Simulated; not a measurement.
# Simulated STM of Pt(100)-(2x1)-Tl surface alloy, part 2 of 3

Aim: Tersoff-Hamann images and vacuum spectra of Pt(100)-(2x1)-Tl surface alloy.

Plane-wave DFT, PBE-D3(BJ), built-in PAW (the session's first sound run).

So far, work function, upper face (eV): step 2 (relaxation) 4.37.

## (3) Images and spectra

This step: plane-wave DFT, PBE-D3(BJ), built-in PAW; Tersoff-Hamann images.

In the Tersoff-Hamann model the current follows the density of the states between the Fermi level and the bias, at the tip's place. That density is a faint tail, so the mesh is dense, empty bands are added and converged tightly, and narrow windows give the spectrum.

File input.yaml:

```yaml
crystal:
  lattice:
    - [5.5437171645, 0.0, 0.0]
    - [0.0, 2.7718585823, 0.0]
    - [0.0, 0.0, 23.324]
  atoms:
    - { symbol: Pt, position: [0.25, 0.5, 0.3644314869] }
    - { symbol: Pt, position: [0.75, 0.5, 0.3644314869] }
    - { symbol: Pt, position: [0.0, 0.0, 0.4484651003] }
    - { symbol: Pt, position: [0.5, 0.0, 0.4484651003] }
    - { symbol: Pt, position: [0.2570628645, 0.5, 0.5335104443] }
    - { symbol: Pt, position: [0.7429371355, 0.5, 0.5335104443] }
    - { symbol: Pt, position: [0.0, 0.0, 0.6146779252] }
    - { symbol: Tl, position: [0.5, 0.0, 0.6446344649] }
kpoints:
  mp_grid: { grid: [12, 22, 1] }
hamiltonian:
  xc: pbe
  dispersion: d3bj
scf:
  occupations: { method: fermi_dirac, width: 0.05 }
  convergence: { dr2_threshold: 1.0e-09 }
  n_extra_bands: 18
efield:
  axis: 3
  dipole_correction: true
  ramp_position: 0.97
  ramp_width: 0.06
output:
  band_densities:
    - { e_range: [-0.05, 0] }
    - { e_range: [-0.4, 0] }
    - { e_range: [-1.2, 0] }
    - { e_range: [0, 0.05] }
    - { e_range: [0, 0.4] }
    - { e_range: [0, 1.2] }
    - { e_range: [-2.0, -1.8] }
    - { e_range: [-1.8, -1.6] }
    - { e_range: [-1.6, -1.4] }
    - { e_range: [-1.4, -1.2] }
    - { e_range: [-1.2, -1.0] }
    - { e_range: [-1.0, -0.8] }
    - { e_range: [-0.8, -0.6] }
    - { e_range: [-0.6, -0.4] }
    - { e_range: [-0.4, -0.2] }
    - { e_range: [-0.2, 0.0] }
    - { e_range: [0.0, 0.2] }
    - { e_range: [0.2, 0.4] }
    - { e_range: [0.4, 0.6] }
    - { e_range: [0.6, 0.8] }
    - { e_range: [0.8, 1.0] }
    - { e_range: [1.0, 1.2] }
    - { e_range: [1.2, 1.4] }
    - { e_range: [1.4, 1.6] }
    - { e_range: [1.6, 1.8] }
    - { e_range: [1.8, 2.0] }
  band_residual_tolerance: 0.0001
  dos: { projected: true, e_range: [-5, 4] }
  write_potential: true
  write_density: true
  volumetric_format: npy
```

Run with:

```
dft run input.yaml --threads 4 --pin off --max-ram 6144MiB --backend cpu --events-out ev --progress --plain --runs-dir out
```

Numbers of over 12 decimals in the logs are rounded to 6 here.

Output:

```text
[...]
Crystal: 8 atoms, lattice volume = 358.406 Å³
Basis set: ecut = 420 eV, 7047 PW (Γ)
Bands: 88, of which v1, the nominal top of the filled ones, is band 70 counted from 1 (69 counted from 0)
Symmetry: 4 space group operations
[...]
k-points: 84 of 264
[...]
SCF iter   1: F=—  HF=-99106.972164 eV  |F-HF|=—  |Δ(HF+E_count)|=         —  Δρ=1.05e-2  dr2=4.63e0  ethr=1.77e-3  p=0.088 e·Å  D=4.45e-2 V/Å  ΔV_dip=-1.04 eV  dr2_dipole=1.43e0  V_vac-E_F(+/−)=4.13/5.17 eV  ⟨swp⟩=8.0  Hψ=32673  notcnv=0  defer=434
[...]
SCF iter  14: F=-99106.884364 eV  HF=-99106.884364 eV  |F-HF|=3.20e-10  |Δ(HF+E_count)|=  8.29e-10  Δρ=2.50e-7  dr2=6.64e-10  ethr=1.00e-12  p=0.112 e·Å  D=5.66e-2 V/Å  ΔV_dip=-1.32 eV  dr2_dipole=3.54e-13  V_vac-E_F(+/−)=4.35/5.67 eV  ⟨swp⟩=18.9  Hψ=29999  notcnv=0
SCF 1 converged in 14 iterations: F = -99106.884364 eV  dr2 = 6.64e-10
[...]
WARN: The output density's exchange-correlation potential varies sharply where the density is thin. Do not read a vacuum level from v_tot or v_xc, or from such a field of the output density. On a cell that repeats whose density bears no net charge and no dipole along the vacuum's axis use v_es (v_loc + v_h of the components); under efield.dipole_correction with no amplitude use v_es + v_field, which holds any externa [...]
SCF converged after 14 iterations
Free energy (F): -99106.884364 eV
[...]
Internal energy: -99106.776550 eV  (E = F + TS)
E sigma→0 (E₀):  -99106.830457 eV
Entropy (-TS):   -0.107815 eV (-13.477 meV/atom)
Fermi energy:    4.486338 eV
Dipole field:    D = 0.056631 V/Å  (p = 0.112167 e·Å, saw-weighted, corrected)
Work function:   Φ+ = 4.3481 eV   Φ− = 5.6689 eV
[...]
--- Band table (eV; the first three rows and the last of 84) ---
  k-point 0: bands = [... 66 lower, 4.1192, 4.2310, 4.5042, 4.5249, 4.5889, 4.6767, 4.7148, 5.0584, ... 14 higher]
  k-point 1: bands = [... 66 lower, 4.0333, 4.0647, 4.3710, 4.5111, 4.5459, 4.5988, 4.9770, 5.2038, ... 14 higher]
  k-point 2: bands = [... 66 lower, 3.7837, 3.9351, 4.3241, 4.4119, 4.4491, 4.6725, 5.3395, 5.4676, ... 14 higher]
  k-point 83: bands = [... 66 lower, 4.6114, 4.6388, 4.6449, 4.9113, 6.8741, 7.1294, 7.2761, 7.4177, ... 14 higher]
--- Band densities, each state counted as filled ---
  window                                       electrons  max residual (eV)  cut levels
  e_range: [-0.05, 0]                           0.454545             5.7e-6           0
  e_range: [-0.4, 0]                            4.613636             5.7e-6           0
  e_range: [-1.2, 0]                           14.598485             5.7e-6           0
  e_range: [0, 0.05]                            0.878788             9.1e-6           0
  e_range: [0, 0.4]                             3.810606             2.0e-5           0
  e_range: [0, 1.2]                             6.522727             5.0e-5           0
  e_range: [-2, -1.8]                           2.401515             2.1e-6           0
  e_range: [-1.8, -1.6]                         2.522727             3.1e-6           0
  e_range: [-1.6, -1.4]                         2.166667             2.9e-6           0
  e_range: [-1.4, -1.2]                         2.272727             3.1e-6           0
  e_range: [-1.2, -1]                           2.833333             3.1e-6           0
  e_range: [-1, -0.8]                           2.704545             3.0e-6           0
  e_range: [-0.8, -0.6]                         2.454545             3.1e-6           0
  e_range: [-0.6, -0.4]                         1.992424             3.1e-6           0
  e_range: [-0.4, -0.2]                         2.128788             3.0e-6           0
  e_range: [-0.2, 0]                            2.484848             5.7e-6           0
  e_range: [0, 0.2]                             2.704545             1.9e-5           0
  e_range: [0.2, 0.4]                           1.106061             2.0e-5           0
  e_range: [0.4, 0.6]                           0.977273             4.9e-5           0
  e_range: [0.6, 0.8]                           0.659091             5.0e-5           0
  e_range: [0.8, 1]                             0.598485             3.2e-5           0
  e_range: [1, 1.2]                             0.477273             4.6e-5           0
  e_range: [1.2, 1.4]                           0.378788             4.7e-5           0
  e_range: [1.4, 1.6]                           0.621212             3.7e-5           0
  e_range: [1.6, 1.8]                           0.484848             4.8e-5           0
  e_range: [1.8, 2]                             0.628788             4.2e-5           0
```

Run time: 2.1 min. Hardware: 4 threads of Arm Neoverse V1, shared host; peak memory 2.8 GiB; 8.1 min of CPU time.

In the SCF lines HF is the Harris–Foulkes energy and dr2 the Hartree energy of the density residual, in eV; the loop may stop once dr2 is under the threshold and the program's other checks hold. Hψ counts applications of the Hamiltonian.

Numbers from this step:

- energy at zero smearing: -99106.8305 eV
- work function, upper face: 4.348 eV
- work function, lower face: 5.669 eV
- dipole along the normal: 0.1122 e·Å
- decay constant at -0.05 V: 1.147 Å⁻¹
- decay constant at -0.4 V: 1.184 Å⁻¹
- decay constant at -1.2 V: 1.219 Å⁻¹
- decay constant at +0.05 V: 1.152 Å⁻¹
- decay constant at +0.4 V: 1.135 Å⁻¹
- decay constant at +1.2 V: 1.054 Å⁻¹
- step between the vacuum levels: -1.321 eV

Tip height over the top atom over a1 and a2. Constant current at the density 6.553e-07 e/Å^3, sample bias +0.05 V.

Ten even steps from '_' (3.89 Å) to '@' (4.11 Å):
```
____....::==++##%%@@@@@@%%##++==::....__
______..::==++##%%@@@@@@%%##++==::..____
______..::==++##%%@@@@@@%%##++==::..____
______..::==++##%%@@@@@@%%##++==::..____
______..::--++##%%@@@@@@%%##++--::..____
______..::--++##%%@@@@@@%%##++--::..____
______..::--++##%%@@@@@@%%##++--::..____
______..::--++**%%@@@@@@%%**++--::..____
______..::--++**%%@@@@@@%%**++--::..____
______..::--++**%%@@@@@@%%**++--::..____
______..::--++**%%@@@@@@%%**++--::..____
______..::--++**%%@@@@@@%%**++--::..____
______..::--++##%%@@@@@@%%##++--::..____
______..::--++##%%@@@@@@%%##++--::..____
______..::--++##%%@@@@@@%%##++--::..____
______..::==++##%%@@@@@@%%##++==::..____
______..::==++##%%@@@@@@%%##++==::..____
______..::==++##%%@@@@@@%%##++==::..____
____....::==++##%%@@@@@@%%##++==::....__
____....::==++##%%@@@@@@%%##++==::....__
```
Columns: a1 from 0 to 0.95; rows upwards: a2 from 0 to 0.95.

Tip height over the top atom over a1 and a2. Constant current at the density 2.060e-04 e/Å^3, sample bias +0.4 V.

Values in Å, 12 rows by 16 columns, each cell a mean:
```
2.17 2.17 2.18 2.25 2.44 2.60 2.73 2.80 2.83 2.79 2.71 2.58 2.38 2.24 2.17 2.17
2.16 2.15 2.16 2.24 2.42 2.59 2.71 2.79 2.81 2.78 2.70 2.56 2.36 2.22 2.16 2.15
2.13 2.13 2.13 2.21 2.40 2.57 2.69 2.77 2.79 2.76 2.68 2.54 2.34 2.19 2.13 2.13
2.10 2.09 2.10 2.17 2.37 2.54 2.67 2.74 2.77 2.73 2.65 2.51 2.31 2.16 2.10 2.09
2.08 2.07 2.07 2.15 2.34 2.51 2.65 2.73 2.75 2.72 2.63 2.49 2.28 2.13 2.07 2.07
2.06 2.05 2.06 2.13 2.33 2.50 2.64 2.72 2.74 2.70 2.62 2.48 2.27 2.11 2.05 2.05
2.07 2.06 2.06 2.14 2.33 2.51 2.64 2.72 2.75 2.71 2.62 2.48 2.27 2.12 2.06 2.06
2.09 2.08 2.09 2.16 2.36 2.53 2.66 2.74 2.76 2.73 2.64 2.50 2.30 2.15 2.08 2.08
2.12 2.11 2.12 2.19 2.38 2.55 2.68 2.76 2.78 2.75 2.66 2.53 2.32 2.18 2.11 2.11
2.15 2.14 2.15 2.23 2.41 2.58 2.71 2.78 2.81 2.77 2.69 2.56 2.36 2.21 2.15 2.14
2.17 2.16 2.17 2.25 2.43 2.60 2.72 2.80 2.82 2.79 2.71 2.57 2.38 2.23 2.17 2.16
2.18 2.17 2.18 2.26 2.44 2.61 2.73 2.81 2.83 2.80 2.71 2.58 2.39 2.24 2.18 2.17
```
Columns: a1 from 0 to 0.95; rows upwards: a2 from 0 to 0.95.

Tip height over the top atom over a1 and a2. Constant current at the density 7.051e-06 e/Å^3, sample bias +0.4 V.

Ten even steps from '_' (3.72 Å) to '@' (4.20 Å):
```
____..::--++**%%@@@@@@@@@@%%**++--::..__
____..::--++**%%@@@@@@@@@@%%**++--::..__
____..::--++**%%@@@@@@@@@@%%**++--::..__
____..::--++**%%@@@@@@@@@@%%**++--::..__
____..::--++**##%%@@@@@@%%##**++--::..__
____..::--++**##%%@@@@@@%%##**++--::..__
______::--==**##%%@@@@@@%%##**==--::____
______..--==**##%%@@@@@@%%##**==--..____
______..--==**##%%@@@@@@%%##**==--..____
______..--==**##%%@@@@@@%%##**==--..____
______..--==**##%%@@@@@@%%##**==--..____
______..--==**##%%@@@@@@%%##**==--..____
______::--==**##%%@@@@@@%%##**==--::____
____..::--++**##%%@@@@@@%%##**++--::..__
____..::--++**##%%@@@@@@%%##**++--::..__
____..::--++**%%@@@@@@@@@@%%**++--::..__
____..::--++**%%@@@@@@@@@@%%**++--::..__
____..::--++**%%@@@@@@@@@@%%**++--::..__
____..::--++**%%@@@@@@@@@@%%**++--::..__
____..::--++**%%@@@@@@@@@@%%**++--::..__
```
Columns: a1 from 0 to 0.95; rows upwards: a2 from 0 to 0.95.

Tip height over the top atom over a1 and a2. Constant current at the density 3.711e-05 e/Å^3, sample bias +1.2 V.

Values in Å, 12 rows by 16 columns, each cell a mean:
```
3.77 3.79 3.84 3.91 4.00 4.07 4.13 4.17 4.18 4.16 4.12 4.06 3.97 3.89 3.83 3.78
3.77 3.78 3.83 3.90 3.99 4.07 4.13 4.17 4.18 4.16 4.12 4.06 3.97 3.89 3.82 3.78
3.76 3.78 3.83 3.90 3.99 4.07 4.12 4.16 4.17 4.16 4.12 4.05 3.96 3.89 3.82 3.77
3.75 3.77 3.82 3.89 3.99 4.06 4.12 4.16 4.17 4.15 4.11 4.05 3.96 3.88 3.81 3.77
3.75 3.77 3.82 3.89 3.98 4.06 4.12 4.15 4.17 4.15 4.11 4.05 3.96 3.87 3.81 3.76
3.74 3.77 3.81 3.89 3.98 4.06 4.12 4.15 4.17 4.15 4.11 4.04 3.95 3.87 3.80 3.76
3.75 3.77 3.82 3.89 3.98 4.06 4.12 4.15 4.17 4.15 4.11 4.05 3.95 3.87 3.81 3.76
3.75 3.77 3.82 3.89 3.98 4.06 4.12 4.16 4.17 4.15 4.11 4.05 3.96 3.88 3.81 3.76
3.76 3.78 3.82 3.89 3.99 4.06 4.12 4.16 4.17 4.16 4.11 4.05 3.96 3.88 3.81 3.77
3.76 3.78 3.83 3.90 3.99 4.07 4.13 4.16 4.18 4.16 4.12 4.06 3.97 3.89 3.82 3.78
3.77 3.79 3.83 3.90 4.00 4.07 4.13 4.17 4.18 4.16 4.12 4.06 3.97 3.89 3.83 3.78
3.77 3.79 3.84 3.91 4.00 4.07 4.13 4.17 4.18 4.16 4.12 4.06 3.97 3.89 3.83 3.78
```
Columns: a1 from 0 to 0.95; rows upwards: a2 from 0 to 0.95.

Density over a1 and a2. Constant height 4 Å over the top atom, sample bias +1.2 V.

Values in units of 1e-5 e/Å³, 12 rows by 16 columns, each cell a mean:
```
2.3 2.4 2.7 3.1 3.7 4.3 5.0 5.4 5.6 5.3 4.9 4.2 3.5 3.0 2.6 2.4
2.3 2.4 2.7 3.0 3.7 4.3 4.9 5.4 5.5 5.3 4.8 4.2 3.5 3.0 2.6 2.4
2.3 2.4 2.6 3.0 3.7 4.3 4.9 5.3 5.5 5.3 4.8 4.2 3.5 2.9 2.6 2.4
2.3 2.4 2.6 3.0 3.6 4.2 4.8 5.3 5.4 5.2 4.7 4.1 3.4 2.9 2.6 2.3
2.3 2.4 2.6 3.0 3.6 4.2 4.8 5.2 5.4 5.2 4.7 4.1 3.4 2.9 2.5 2.3
2.3 2.3 2.6 3.0 3.6 4.2 4.8 5.2 5.3 5.1 4.7 4.1 3.4 2.9 2.5 2.3
2.3 2.3 2.6 3.0 3.6 4.2 4.8 5.2 5.4 5.1 4.7 4.1 3.4 2.9 2.5 2.3
2.3 2.4 2.6 3.0 3.6 4.2 4.8 5.2 5.4 5.2 4.7 4.1 3.4 2.9 2.5 2.3
2.3 2.4 2.6 3.0 3.6 4.3 4.9 5.3 5.4 5.2 4.8 4.2 3.4 2.9 2.6 2.4
2.3 2.4 2.6 3.0 3.7 4.3 4.9 5.4 5.5 5.3 4.8 4.2 3.5 3.0 2.6 2.4
2.3 2.4 2.7 3.1 3.7 4.3 4.9 5.4 5.5 5.3 4.8 4.2 3.5 3.0 2.6 2.4
2.3 2.4 2.7 3.1 3.7 4.4 5.0 5.4 5.6 5.3 4.9 4.2 3.5 3.0 2.6 2.4
```
Columns: a1 from 0 to 0.95; rows upwards: a2 from 0 to 0.95.

The local density of states 4 A over the top atom by energy, zero at the Fermi level; values in e/(Å³ eV):

| energy (eV) | mean over the cell | over Tl (atom 8) | over Pt (atom 7) |
| --- | --- | --- | --- |
| -1.90 | 6.7e-6 | 1.0e-5 | 4.1e-6 |
| -1.70 | 1.1e-5 | 1.7e-5 | 7.2e-6 |
| -1.50 | 7.3e-6 | 9.7e-6 | 6.3e-6 |
| -1.30 | 1.1e-5 | 1.3e-5 | 9.6e-6 |
| -1.10 | 1.5e-5 | 1.6e-5 | 1.7e-5 |
| -0.90 | 1.3e-5 | 1.5e-5 | 1.3e-5 |
| -0.70 | 8.9e-6 | 1.3e-5 | 6.5e-6 |
| -0.50 | 1.1e-5 | 1.9e-5 | 6.9e-6 |
| -0.30 | 1.6e-5 | 2.3e-5 | 1.2e-5 |
| -0.10 | 1.1e-5 | 1.6e-5 | 8.7e-6 |
| -0.03 | 7.4e-6 | 8.8e-6 | 6.8e-6 |
| 0.03 | 1.3e-5 | 1.7e-5 | 1.1e-5 |
| 0.10 | 1.6e-5 | 2.5e-5 | 1.0e-5 |
| 0.30 | 1.9e-5 | 3.3e-5 | 1.0e-5 |
| 0.50 | 2.8e-5 | 4.4e-5 | 1.6e-5 |
| 0.70 | 3.2e-5 | 4.1e-5 | 2.5e-5 |
| 0.90 | 3.6e-5 | 5.4e-5 | 2.1e-5 |
| 1.10 | 5.5e-5 | 8.2e-5 | 3.3e-5 |
| 1.30 | 5.7e-5 | 1.0e-4 | 1.9e-5 |
| 1.50 | 6.7e-5 | 9.8e-5 | 4.4e-5 |
| 1.70 | 7.6e-5 | 1.3e-4 | 3.4e-5 |
| 1.90 | 9.7e-5 | 1.2e-4 | 8.3e-5 |

States from 0 to 0.4 eV. Planar mean of the window's density against height over the top atom:

| height over the top atom (Å) | planar mean of the window's density (e/Å³) |
| --- | --- |
| 1.50 | 0.00172 |
| 1.75 | 0.00104 |
| 2.00 | 6.2e-4 |
| 2.25 | 3.6e-4 |
| 2.50 | 2.1e-4 |
| 2.75 | 1.2e-4 |
| 3.00 | 6.8e-5 |
| 3.25 | 3.9e-5 |
| 3.50 | 2.2e-5 |
| 3.75 | 1.2e-5 |
| 4.00 | 7.1e-6 |
| 4.25 | 4.0e-6 |
| 4.50 | 2.3e-6 |
| 4.75 | 1.3e-6 |
| 5.00 | 7.2e-7 |
| 5.25 | 4.1e-7 |
| 5.50 | 2.3e-7 |
| 5.75 | 1.3e-7 |
| 6.00 | 7.5e-8 |
| 6.25 | 4.3e-8 |
| 6.50 | 2.4e-8 |
| 6.75 | 1.4e-8 |

Projected DOS per atom over height of the atomic layer and energy from the Fermi level. Layers: Pt2 Pt2 Pt2 Pt Tl from below.

Ten even steps from '0' (0.12 states/eV) to '9' (2.29 states/eV), each cell a mean:
```
00002
00002
00002
00002
00001
00001
00001
10011
11111
77641
76550
96471
95791
83681
94691
93481
65591
77890
66851
56781
44450
34520
```
Columns: height of the atomic layer (Å) from 8.5 to 15.0 (not evenly spaced); rows upwards: energy from the Fermi level (eV) from -4.97 to 3.92.

Band density in the ca plane at fractional y = 0.000, with atoms of Pt and Tl within 0.2 Å of it.

Ten steps, logarithmic in the rise over the least value, from '0' (0.00 × 1e-2 Å⁻³) to '9' (3.29 × 1e-2 Å⁻³), each cell a mean:
```
00000112589985200026777642100000000000000000
00011111589885211014667642100000000000000000
00112221245553112112344432100000000000000000
00112232122221122211122221000000000000000000
00111221245542112211011111100000000000000000
00111111478874111111112321100000000000000000
00111112579974100111101221100000000000000000
00011112478974100011101211110000000000000000
00111111478974101111101321100000000000000000
00111221357653111111011221100000000000000000
01112232123321122211011111000000000000000000
00112231133332122211233321100000000000000000
00112221367764111113556542100000000000000000
00001112589986210025777642100000000000000000
00000012579975200025787642100000000000000000
```
Columns run along c (16.0 Å, from fractional 0.29 to 0.97 of the cell), rows up along a (5.5 Å). Atoms in or near the plane, at fractional coordinates: Pt at (0.45, 0.00), Pt at (0.45, 0.50), Pt at (0.61, 0.00), Tl at (0.64, 0.50).

Band density in the ca plane at fractional y = 0.000, with atoms of Pt and Tl within 0.2 Å of it.

Values in Å⁻³, 8 rows by 16 columns, each cell a mean:
```
0.00 0.00 0.01 0.16 0.16 0.01 0.01 0.09 0.07 0.01 0.00 0.00 0.00 0.00 0.00 0.00
0.00 0.01 0.00 0.02 0.02 0.00 0.00 0.01 0.02 0.00 0.00 0.00 0.00 0.00 0.00 0.00
0.00 0.01 0.00 0.04 0.04 0.00 0.00 0.00 0.01 0.01 0.00 0.00 0.00 0.00 0.00 0.00
0.00 0.00 0.01 0.14 0.14 0.00 0.00 0.00 0.01 0.01 0.00 0.00 0.00 0.00 0.00 0.00
0.00 0.00 0.01 0.12 0.12 0.00 0.00 0.00 0.01 0.01 0.00 0.00 0.00 0.00 0.00 0.00
0.00 0.01 0.00 0.02 0.02 0.00 0.00 0.00 0.01 0.00 0.00 0.00 0.00 0.00 0.00 0.00
0.00 0.01 0.00 0.05 0.05 0.00 0.00 0.02 0.03 0.01 0.00 0.00 0.00 0.00 0.00 0.00
0.00 0.00 0.01 0.18 0.17 0.01 0.01 0.11 0.08 0.01 0.00 0.00 0.00 0.00 0.00 0.00
```
Columns run along c (16.0 Å, from fractional 0.29 to 0.97 of the cell), rows up along a (5.5 Å). Atoms in or near the plane, at fractional coordinates: Pt at (0.45, 0.00), Pt at (0.45, 0.50), Pt at (0.61, 0.00), Tl at (0.64, 0.50).

Band density in the ca plane at fractional y = 0.000, with atoms of Pt and Tl within 0.2 Å of it.

Ten steps, logarithmic in the rise over the least value, from '0' (0.00 Å⁻³) to '9' (0.84 Å⁻³), each cell a mean:
```
01111113799997310147998874210000000000000000
01222212578875211125787654210000000000000000
12233221245542122212455543210000000000000000
12333321123321122221233332110000000000000000
12233321245542122221112222210000000000000000
11223222468864212221112332210000000000000000
01122113688886311111112322221000000000000000
01122113789987311111112222221000000000000000
01222212578875211211112322211000000000000000
11233322356653112221112222210000000000000000
12333321134321122221122322110000000000000000
12333321234431122211344432110000000000000000
11233222467764212114677643210000000000000000
01122213689986311136888764210000000000000000
01111114799997410158999975310000000000000000
```
Columns run along c (16.0 Å, from fractional 0.29 to 0.97 of the cell), rows up along a (5.5 Å). Atoms in or near the plane, at fractional coordinates: Pt at (0.45, 0.00), Pt at (0.45, 0.50), Pt at (0.61, 0.00), Tl at (0.64, 0.50).

By hand: a state at energy E under a flat barrier decays with κ = 0.512 √(barrier in eV) Å⁻¹. For the window at +0.05 V the mean barrier is 4.35 − (+0.03) = 4.32 eV, so κ = 1.07 Å⁻¹ for states at the zone centre; the fit gives 1.15 Å⁻¹. It is larger, as for states with momentum along the surface, which decay faster.

Over the biases and setpoints the corrugation runs from 0.13 to 0.79 Å.

[end of part 2 of 3]

[Logs are printed without paths, hosts, clocks, repeated set-up lines and the standing remarks that a program may print on its own settings, such as how far it seeks lower states.]

[Hosts, paths, dates, database ids (printed as entryN), source tags and the programs' standing remarks are cut or masked in the printed files.]
